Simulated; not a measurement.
**Screened interactions in CaVO3 (Pm-3m)**

Wanted: the parameters of a Hubbard-Kanamori model for CaVO3 (Pm-3m).

Main program and level: unnamed code; non-magnetic LDA, then constrained RPA, plane waves, PAW.

### 1. Set-up

It takes space group Pm-3m (No. 221, cubic). Conventional cell: a = 3.830 Å, b = 3.830 Å, c = 3.830 Å, α = 90.00°, β = 90.00°, γ = 90.00°. Nearest to Ca lie 12 O at 2.71 Å. V has 6 O at 1.92 Å nearest. O has 2 V at 1.92 Å and 4 Ca at 2.71 Å nearest. Farther neighbours and most contacts between anions are not listed.

The cell and positions are those that the Materials Project relaxed with its own functionals (PBE, PBE+U or r2SCAN), kept fixed. The program's search for lower electronic states was switched off, so nothing shows that the state found is the lowest. The default PAW set here is soft_2. Its files were made with PBE.

### 2. LDA bands and orbital weights

This step: DFT, LDA, plane waves, PAW.

Contents of input.yaml:

```yaml
crystal:
  lattice:
    - [0.0, -3.830406, 0.0]
    - [0.0, 0.0, 3.830406]
    - [-3.830406, 0.0, 0.0]
  atoms:
    - { symbol: Ca, position: [0.0, 0.0, 0.0] }
    - { symbol: V, position: [0.5, 0.5, 0.5] }
    - { symbol: O, position: [0.5, 0.5, 0.0] }
    - { symbol: O, position: [0.5, 0.0, 0.5] }
    - { symbol: O, position: [0.0, 0.5, 0.5] }
kpoints:
  mp_grid: { grid: [6, 6, 6] }
  band_path:
    path:
      - [[0.0, 0.0, 0.0], [0.0, 0.5, 0.0], [0.5, 0.5, 0.0], [0.0, 0.0, 0.0], [0.5, 0.5, 0.5], [0.0, 0.5, 0.0]]
      - [[0.5, 0.5, 0.5], [0.5, 0.5, 0.0]]
    npoints: 10
hamiltonian:
  xc: lda
scf:
  occupations: { method: gaussian, width: 0.08 }
  n_extra_bands: 19
  max_iter: 150
  lower_state_search: "off"
output:
  eigenvalues: true
  fatbands: true
  write_density: true
  write_potential: true
  elf: true
  volumetric_format: npy
```

Run with:

```console
$ dft run input.yaml --threads 4 --pin off --max-ram 14745MiB --backend cpu --events-out ev --progress --plain --runs-dir out
```

Numbers of over 12 decimals in the logs are rounded to 6 here.

What it wrote:

```text
scf.n_extra_bands = 19 over 21 filled bands (N_el = 41.0): the run solves 40 bands
Engine: dft, aarch64-unknown-linux-gnu
Pseudopotentials: kind: paw
Pseudopotential: Ca, paw, valence charge 10, recommended cutoff 420 eV (normal), Ca.paw
Pseudopotential: V, paw, valence charge 13, recommended cutoff 420 eV (normal), V.paw
Pseudopotential: O, paw, valence charge 6, recommended cutoff 420 eV (normal), O.paw
Functional definition: SPW92
  exchange = slater_x
  correlation = pw_c
Crystal: 5 atoms, lattice volume = 56.200 Å³
Basis set: ecut = 420 eV, 1045 PW (Γ)
Bands: 40, of which v1, the nominal top of the filled ones, is band 21 counted from 1 (20 counted from 0)
Symmetry: 48 space group operations
Space group: Pm-3m (ITA 221), of the structure as read, at distance tolerance 3.8e-5 Å
k-points: 20 of 216
Non-local potential: Ca, projectors of the file, l = 0: 3, l = 1: 2, l = 2: 2
Non-local potential: V, projectors of the file, l = 0: 3, l = 1: 2, l = 2: 3, l = 3: 1
Non-local potential: O, projectors of the file, l = 0: 2, l = 1: 2, l = 2: 1
PAW form: soft (Blöchl's): semilocal exchange-correlation on the pseudo side does not see the compensation charge
PAW frozen core: Ca, regenerated for the run's functional, and the local potential with it (the file was generated under x = pbe(κ = 0.804, μ = 0.219515), c = pbe(β = 0.066725))
PAW frozen core: V, regenerated for the run's functional, and the local potential with it (the file was generated under x = pbe(κ = 0.804, μ = 0.219515), c = pbe(β = 0.066725))
PAW frozen core: O, regenerated for the run's functional, and the local potential with it (the file was generated under x = pbe(κ = 0.804, μ = 0.219515), c = pbe(β = 0.066725))
PAW one-centre angular grid: Ca, 110 points (default); XC on 64 Gauss nodes
PAW one-centre angular grid: V, 590 points (default); XC on 64 Gauss nodes
PAW one-centre angular grid: O, 110 points (default); XC on 64 Gauss nodes
Initial density: superposition of atomic densities (neutral atoms: chi_scale 0, normalization atom), corrected by the library's trained network
Initial wavefunctions: pseudopotential atomic-orbital guess
Functional: x = slater, c = lda
SCF iter   1: F=—  HF=-6305.469648 eV  |F-HF|=—  |Δ(HF+E_count)|=         —  Δρ=2.08e-2  dr2=2.28e-1  ethr=1.77e-3  ⟨swp⟩=7.7  Hψ=3819  notcnv=0  defer=106
preconditioner: auto → Kerker (q_TF=auto, 2.589 Å⁻¹)  [metal: Δε(μ)=0.079 eV  Ē_g=18.960 eV  σ=0.080 eV  W_gap=0.45  n_scr=18 (ndim 8)  ℏωp=27.6 eV  f_vac=0.003  D(μ)=2.24/eV (n_scr^D=18)]
SCF iter   2: F=—  HF=-6305.433137 eV  |F-HF|=—  |Δ(HF+E_count)|=   3.65e-2  Δρ=1.10e-2  dr2=7.05e-2  ethr=5.57e-4  ⟨swp⟩=2.0  Hψ=1041  notcnv=0  defer=191
SCF iter   3: F=—  HF=-6305.418864 eV  |F-HF|=—  |Δ(HF+E_count)|=   1.43e-2  Δρ=1.49e-3  dr2=8.95e-4  ethr=1.72e-4  ⟨swp⟩=2.0  Hψ=791  notcnv=0  defer=191
SCF iter   4: F=—  HF=-6305.418709 eV  |F-HF|=—  |Δ(HF+E_count)|=   1.55e-4  Δρ=3.04e-4  dr2=9.53e-5  ethr=2.18e-6  ⟨swp⟩=2.1  Hψ=652  notcnv=0  defer=191
SCF iter   5: F=—  HF=-6305.418690 eV  |F-HF|=—  |Δ(HF+E_count)|=   1.88e-5  Δρ=1.22e-4  dr2=2.00e-5  ethr=2.32e-7  ⟨swp⟩=2.0  Hψ=721  notcnv=0  defer=194
SCF iter   6: F=—  HF=-6305.418685 eV  |F-HF|=—  |Δ(HF+E_count)|=   5.50e-6  Δρ=2.79e-5  dr2=1.34e-6  ethr=4.87e-8  ⟨swp⟩=1.6  Hψ=623  notcnv=0  defer=194
SCF iter   7: F=-6305.418684 eV  HF=-6305.418684 eV  |F-HF|=5.40e-9  |Δ(HF+E_count)|=   4.82e-7  Δρ=5.93e-6  dr2=1.56e-8  ethr=2.44e-10  ⟨swp⟩=8.1  Hψ=3806  notcnv=0
SCF 1 converged in 7 iterations: F = -6305.418684 eV  dr2 = 1.56e-8
  greatest PAW one-centre occupation: 1.000 electrons in one spin orbital (limit 2), on the V atom at site 1 (counted from 0), in its partial waves of l = 0
NSCF: frozen V_eff on 62 k-points
SCF converged after 7 iterations
Free energy (F): -6305.418684 eV
Harris-Foulkes:  -6305.418684 eV  (|F-HF|=5.40e-9)
Internal energy: -6305.411185 eV  (E = F + TS)
E sigma→0 (E₀):  -6305.414934 eV
Entropy (-TS):   -0.007499 eV (-1.500 meV/atom)
Fermi energy:    10.983051 eV
--- Per-component energies (eV) ---
  E_band       = -321.691828
  E_kinetic    = 1132.950010
  E_local      = -2746.628272  (includes V_loc(G=0)·N_el)
  E_nonlocal   = 169.540565
  E_hartree    = 1053.082893
  E_xc         = -482.867499
  E_vxc        = -615.654933  (∫ρ·V_xc dr)
  E_paw        = -2314.841936  (= ΣΔE_a)
  E_vpaw       = -368.072337  (= ΣTr[D̂ρ^β])
  E_aug_tail   = 0.007769  (compensation charges beyond the density's cutoff)
  E_ewald      = -3117.574795
  E_core_change = 0.920080  (= ΣΔE_core)
  E_smearing   = -0.007499  (= −TS)
  E_closure    = 0.000000  (closes the sum)
  Σ components = -6305.418684   (vs F -6305.418684, Δ=0.00e0)
--- Band table (eV; the first three rows and the last of 20) ---
  k-point 0: bands = [... 17 lower, 8.5465, 8.5465, 8.5465, 10.0675, 10.0675, 10.0675, 12.3568, 12.3568, ... 15 higher]
  k-point 1: bands = [... 17 lower, 7.7157, 8.3876, 8.3876, 10.0989, 10.7182, 10.7182, 12.3669, 13.1535, ... 15 higher]
  k-point 2: bands = [... 17 lower, 7.2062, 8.2626, 8.2626, 10.1638, 11.6483, 11.6483, 12.3790, 14.2346, ... 15 higher]
  k-point 19: bands = [... 17 lower, 9.0754, 9.0754, 9.0754, 12.5516, 12.5516, 12.5516, 14.9466, 14.9466, ... 15 higher]
```

Elapsed: 2.1 s, on 4 threads of Arm Neoverse V1, shared host; peak memory 0.36 GiB.

The column dr2 measures how far the density is from self-consistency, as an energy; F and HF (Harris–Foulkes) agree once it is small.

The electronic bands at the labelled points (eV, zero at the Fermi level):

```tsv
point	band 17	band 18	band 19	band 20	band 21	band 22	band 23	band 24
Γ	-3.12	-2.44	-2.44	-2.44	-0.92	-0.92	-0.92	1.37
halfway	-3.87	-3.58	-2.67	-2.67	-0.85	0.23	0.23	1.39
X	-4.70	-3.96	-2.77	-2.77	-0.79	1.06	1.06	1.40
halfway	-4.14	-3.62	-3.53	-2.63	0.25	1.05	1.09	2.19
M	-4.05	-3.91	-3.91	-2.01	1.04	1.04	1.36	2.43
halfway	-3.79	-3.56	-3.28	-2.73	0.16	0.31	0.52	2.05
Γ	-3.12	-2.44	-2.44	-2.44	-0.92	-0.92	-0.92	1.37
halfway	-5.11	-2.96	-2.96	-2.55	0.52	0.64	0.64	3.66
R	-6.48	-1.91	-1.91	-1.91	1.57	1.57	1.57	3.96
halfway	-5.10	-2.91	-2.86	-2.47	0.67	1.14	1.19	3.62
X	-4.70	-3.96	-2.77	-2.77	-0.79	1.06	1.06	1.40
jump to R	-6.48	-1.91	-1.91	-1.91	1.57	1.57	1.57	3.96
halfway	-5.54	-2.66	-2.66	-1.96	1.24	1.24	1.46	3.93
M	-4.05	-3.91	-3.91	-2.01	1.04	1.04	1.36	2.43
```

Of the projections kept (V 3d, O 2p), the largest for each band there; the rest of the weight can lie on other orbitals:

```tsv
point	band 17	band 18	band 19	band 20	band 21	band 22	band 23	band 24
Γ	O 2p 0.99	O 2p 0.98	O 2p 0.98	O 2p 0.98	V 3d 0.98	V 3d 0.98	V 3d 0.98	V 3d 0.81
X	O 2p 0.71	O 2p 0.93	O 2p 0.97	O 2p 0.97	V 3d 1.00	V 3d 0.71	V 3d 0.71	V 3d 0.85
M	O 2p 0.96	O 2p 0.96	O 2p 0.96	O 2p 0.98	V 3d 0.73	V 3d 0.73	V 3d 0.72	V 3d 0.74
Γ	O 2p 0.99	O 2p 0.98	O 2p 0.98	O 2p 0.98	V 3d 0.98	V 3d 0.98	V 3d 0.98	V 3d 0.81
R	O 2p 0.72	O 2p 1.00	O 2p 1.00	O 2p 1.00	V 3d 0.71	V 3d 0.71	V 3d 0.71	-
X	O 2p 0.71	O 2p 0.93	O 2p 0.97	O 2p 0.97	V 3d 1.00	V 3d 0.71	V 3d 0.71	V 3d 0.85
```

Valence density in the ac plane at fractional y = 0.500, with atoms of V and O within 0.2 Å of it. It is the smooth field of the valence electrons, not physical close to the nuclei.

Ten even steps from '0' (0 e/Å³) to '9' (15 e/Å³), each cell a mean:
```
00000133210000
00000012100000
00000000000000
00000000000000
10000012100001
32100257410012
43100389720023
32100268510013
11000123200001
00000000000000
00000000000000
00000011100000
00000123200000
00000134310000
```
Columns run along a (3.8 Å), rows up along c (3.8 Å). Atoms in or near the plane, at fractional coordinates: V at (0.50, 0.50), O at (0.50, 0.00), O at (0.00, 0.50).

Electrostatic potential energy in the ac plane at fractional y = 0.500, with atoms of V and O within 0.2 Å of it. With pseudopotentials it is smooth inside the atoms' cores, unlike the true potential.

Values in eV, 14 rows by 14 columns, each cell a mean:
```
 13  13  14  14   9 -15 -32 -36 -29  -6  12  14  14  13
 14  14  14  14  12   0 -17 -22 -13   6  13  14  14  14
 14  14  14  13  11   8   3   0   4   9  12  13  14  14
 11  12  13  11   8   0  -7  -9  -5   3   9  12  13  12
-11  -4   8   9   0 -15 -21 -22 -20 -10   3   9   6  -6
-33 -27  -6   4 -10 -22 -20 -18 -21 -20  -5   4 -13 -29
-39 -34 -14   1 -14 -22 -17 -14 -18 -22  -9   0 -22 -36
-36 -30  -9   3 -12 -22 -19 -17 -20 -21  -7   3 -17 -32
-20 -12   5   7  -4 -19 -22 -22 -22 -15   0   8   0 -15
  7  10  12  11   6  -4 -12 -14 -10   0   8  11  12   9
 14  14  14  13  11   7   3   1   4   9  11  13  14  14
 14  14  14  14  12   5  -9 -14  -6   8  13  14  14  14
 13  14  14  14  10 -12 -30 -34 -27  -4  12  14  14  13
 13  13  14  14   7 -20 -36 -39 -33 -11  11  14  14  13
```
Columns run along a (3.8 Å; values clipped at the 3rd and 97th percentile), rows up along c (3.8 Å). Atoms in or near the plane, at fractional coordinates: V at (0.50, 0.50), O at (0.50, 0.00), O at (0.00, 0.50).

### 3. Constrained RPA: V t2g, bands v1 to c2, 6×6×6 mesh, medium accuracy

Constrained RPA screens the interaction with every transition except those inside the target bands, which a later many-body model would treat itself.

This step: constrained RPA on LDA, plane waves, PAW.

input.yaml, the sections that differ from step 2:

```yaml
kpoints:
  mp_grid: { grid: [6, 6, 6] }
output:
  crpa:
    kmesh: [6, 6, 6]
    target_bands: [v1, c2]
    projections: [{ species: V, l: d, shell: 3, orbitals: [dxz, dyz, dxy] }]
  local_orbitals:
    kmesh: [6, 6, 6]
    orbitals: [{ species: V, l: d, shell: 3, orbitals: [dxz, dyz, dxy] }]
    window: { bands: [v1, c2] }
    seedname: lo
# crystal, hamiltonian, scf: as in step 2
```

What it wrote:

```text
[...]
Crystal: 5 atoms, lattice volume = 56.200 Å³
Basis set: ecut = 420 eV, 1045 PW (Γ)
Bands: 40, of which v1, the nominal top of the filled ones, is band 21 counted from 1 (20 counted from 0)
Symmetry: 48 space group operations
[...]
k-points: 20 of 216
[...]
SCF iter   1: F=—  HF=-6305.469650 eV  |F-HF|=—  |Δ(HF+E_count)|=         —  Δρ=2.08e-2  dr2=2.28e-1  ethr=1.77e-3  ⟨swp⟩=7.7  Hψ=3819  notcnv=0  defer=106
[...]
SCF iter   7: F=-6305.418684 eV  HF=-6305.418684 eV  |F-HF|=5.40e-9  |Δ(HF+E_count)|=   4.82e-7  Δρ=5.93e-6  dr2=1.56e-8  ethr=2.44e-10  ⟨swp⟩=8.2  Hψ=3798  notcnv=0
SCF 1 converged in 7 iterations: F = -6305.418684 eV  dr2 = 1.56e-8
[...]
NSCF: frozen V_eff on 23 k-points
[...]
cRPA screening: q 1/216
cRPA screening: q 2/216
cRPA screening: q 8/216 (q-point 3)
cRPA screening: q 14/216 (q-point 4)
cRPA screening: q 17/216 (q-point 8)
cRPA screening: q 29/216 (q-point 9)
cRPA screening: q 53/216 (q-point 10)
cRPA screening: q 65/216 (q-point 15)
cRPA screening: q 77/216 (q-point 16)
cRPA screening: q 89/216 (q-point 22)
cRPA screening: q 92/216 (q-point 44)
cRPA screening: q 100/216 (q-point 45)
cRPA screening: q 124/216 (q-point 46)
cRPA screening: q 136/216 (q-point 51)
cRPA screening: q 160/216 (q-point 52)
cRPA screening: q 184/216 (q-point 58)
cRPA screening: q 190/216 (q-point 87)
cRPA screening: q 198/216 (q-point 88)
cRPA screening: q 210/216 (q-point 94)
cRPA screening: q 216/216 (q-point 130)
SCF converged after 7 iterations
Free energy (F): -6305.418684 eV
[...]
Internal energy: -6305.411185 eV  (E = F + TS)
E sigma→0 (E₀):  -6305.414934 eV
Entropy (-TS):   -0.007499 eV (-1.500 meV/atom)
Fermi energy:    10.983051 eV
[...]
--- Band table (eV; the first three rows and the last of 20) ---
  k-point 0: bands = [... 17 lower, 8.5465, 8.5465, 8.5465, 10.0675, 10.0675, 10.0675, 12.3568, 12.3568, ... 15 higher]
  k-point 1: bands = [... 17 lower, 7.7157, 8.3876, 8.3876, 10.0989, 10.7182, 10.7182, 12.3669, 13.1535, ... 15 higher]
  k-point 2: bands = [... 17 lower, 7.2062, 8.2626, 8.2626, 10.1638, 11.6483, 11.6483, 12.3790, 14.2346, ... 15 higher]
  k-point 19: bands = [... 17 lower, 9.0754, 9.0754, 9.0754, 12.5516, 12.5516, 12.5516, 14.9466, 14.9466, ... 15 higher]
--- cRPA (band scheme, projected local orbitals): target bands 21..23 (1-based), 3 Wannier function(s), 6×6×6 mesh, 46 bands' worth read of 51 solved, ecut_chi 136.0 eV, v(q+G=0) probe_charge, pair densities all_electron ---
  bands read: the sum over 46 bands ends inside a degenerate multiplet in 36 slots, whose members it reads at an even weight; the widest, k=0: bands 45 to 47 (counted from 1) at 2/3 each
  χ-basis size per q: N_G = 196..216
  window electrons = 1.0000, filled by tetrahedron_uncorrected; constrained ε̄⁻¹(q = 0, 0) head = 0.165968; min gauge Gram eig = 0.7102
  Kanamori averages over each shell's own Wannier functions (sites counted from 0, functions from 1):
    Site 1, 3D, 3 of 5 d orbitals (Wannier functions 1, 2, 3; wannier90's mr 2, 3, 5):
      screened: U = 3.1944 eV, U' = 2.3413 eV, J = 0.4086 eV
      screened, to within: U = 4.6e-3 eV, U' = 4.6e-3 eV, J = 6.5e-4 eV
      bare: V = 16.1020 eV, V' = 14.9190 eV, J = 0.5557 eV
  Hermiticity witness max|P − P†| over intra, direct and exchange elements: 5.33e-15 eV (screened), 1.26e-19 eV (bare)
  Reality witness max|Im| over intra, direct and exchange elements: 1.25e-19 eV (screened), 5.16e-19 eV (bare)
```

Wall time 2.4 min (4 threads); peak memory 0.7 GiB.

Numbers from this step:

```
U                                                 : 3.194 eV
U prime (inter-orbital)                           : 2.341 eV
J                                                 : 0.4086 eV
bare V                                            : 16.10 eV
bare J                                            : 0.5557 eV
stated bound on U                                 : 0.004521 eV
U over bare V                                     : 0.1984
electrons in the window                           : 1.000
head of the constrained inverse dielectric matrix : 0.1660
least eigenvalue of the projection's overlap      : 0.7102
target functions                                  : 3
bands in the sums                                 : 46
r.m.s. miss of the model bands                    : 0.003468 eV
width of the target bands                         : 2.484 eV
weight of the projected orbitals in the window    : 0.7797
```

On the V t2g shell, screening brings the on-site interaction from 16.1 eV down to U = 3.19 eV.

Kanamori averages over each shell's functions. Crpa shells, by row:

```tsv
site	element	shell	orbitals	U (eV)	U' (eV)	J (eV)	bare V (eV)	bare V' (eV)	bare J (eV)	bound on U (eV)
2	V	3D	3	3.194	2.341	0.4086	16.1	14.92	0.5557	0.004521
```

Density-density elements U_iijj, eV. U matrix, by row:

```tsv
orbital	V2 dxz	V2 dyz	V2 dxy
V2 dxz	3.194	2.341	2.341
V2 dyz	2.341	3.194	2.341
V2 dxy	2.341	2.341	3.194
```

Exchange elements U_ijji, eV. J matrix, by row:

```tsv
orbital	V2 dxz	V2 dyz	V2 dxy
V2 dxz	-	0.409	0.409
V2 dyz	0.409	-	0.409
V2 dxy	0.409	0.409	-
```

Projected local orbitals of the target window. Electronic bands along the path, in eV, zero at the Fermi level; # counts the bands kept:

```tsv
point	#1	#2	#3
Γ	-0.92	-0.92	-0.92
halfway	-0.85	0.24	0.24
X	-0.79	1.06	1.06
halfway	0.26	1.05	1.09
M	1.04	1.04	1.36
halfway	0.17	0.32	0.51
Γ	-0.92	-0.92	-0.92
halfway	0.51	0.63	0.63
R	1.57	1.57	1.57
halfway	0.67	1.14	1.19
X	-0.79	1.06	1.06
jump to R	1.57	1.57	1.57
halfway	1.24	1.24	1.46
M	1.04	1.04	1.36
```

The same for Kohn-Sham, solved directly:

```tsv
point	#1	#2	#3
Γ	-0.92	-0.92	-0.92
X	-0.79	1.06	1.06
M	1.04	1.04	1.36
Γ	-0.92	-0.92	-0.92
R	1.57	1.57	1.57
X	-0.79	1.06	1.06
R	1.57	1.57	1.57
M	1.04	1.04	1.36
```

The first set of electronic bands as a text plot (rows in eV):

```
    1.5 |                                    *****        ***
    1.4 |                                   *    **        * ****
    1.3 |             ***                         **        *
    1.2 |            *   *                 *      ***        *
    1.1 |       *****                      *        ******    **
    1.0 |      *  * ***** *                        *  **        *
    0.9 |             *  *               **
    0.8 |                 ***
    0.7 |     *      *    *                         *
    0.6 |                  **           *
    0.5 |    *      *      ***          *
    0.4 |                                            *
    0.3 |   *                *         *
    0.2 |                    **        *
    0.1 |                     *
    0.0 |          *                 **               *
   -0.1 |                     **     **
   -0.2 |
   -0.3 |  *      *            *                       *
   -0.4 |                      **   *
   -0.6 |                       *   *
   -0.7 | *                     *                       *
   -0.8 |      ***               * *                     *
   -0.9 |******                  **
         Γ      X      M          Γ            R        X|R     M
```

Onsite levels, by row:

```tsv
orbital	level less Fermi level (eV)
V2 dxz	0.6705
V2 dyz	0.6705
V2 dxy	0.6705
```

Largest distinct elements between sites. Hoppings, by row:

```tsv
from	to	cell	distance (Å)	t (eV)
V2 dyz	V2 dyz	1 0 0	3.83	-0.2585
V2 dyz	V2 dyz	-1 -1 0	5.417	-0.0905
V2 dyz	V2 dyz	0 0 1	3.83	-0.0247
V2 dxy	V2 dxy	-1 0 -2	8.565	-0.0127
V2 dxz	V2 dyz	1 0 1	5.417	0.0114
V2 dyz	V2 dyz	0 2 0	7.661	0.0108
V2 dyz	V2 dyz	-2 2 0	10.83	-0.0092
V2 dxy	V2 dxy	-1 -1 1	6.634	-0.0059
V2 dxy	V2 dxy	-1 1 0	5.417	0.005
V2 dxy	V2 dxz	1 1 1	6.634	-0.0035
V2 dyz	V2 dyz	2 0 1	8.565	0.0027
V2 dxy	V2 dxy	3 0 -2	13.81	-0.0022
```

(Continued in part 2 of 2.)

[Paths, hosts, dates, memory and timing lines, banners, echoed tables and standing remarks are left out of the program output.]

[Logs are printed without paths, hosts, clocks, repeated set-up lines and the standing remarks that a program may print on its own settings, such as how far it seeks lower states.]

[Runs of the session that timed out or met a known fault of the program may be left out.]

[Hosts, paths, dates, database ids (printed as entryN), source tags and the programs' standing remarks are cut or masked in the printed files.]
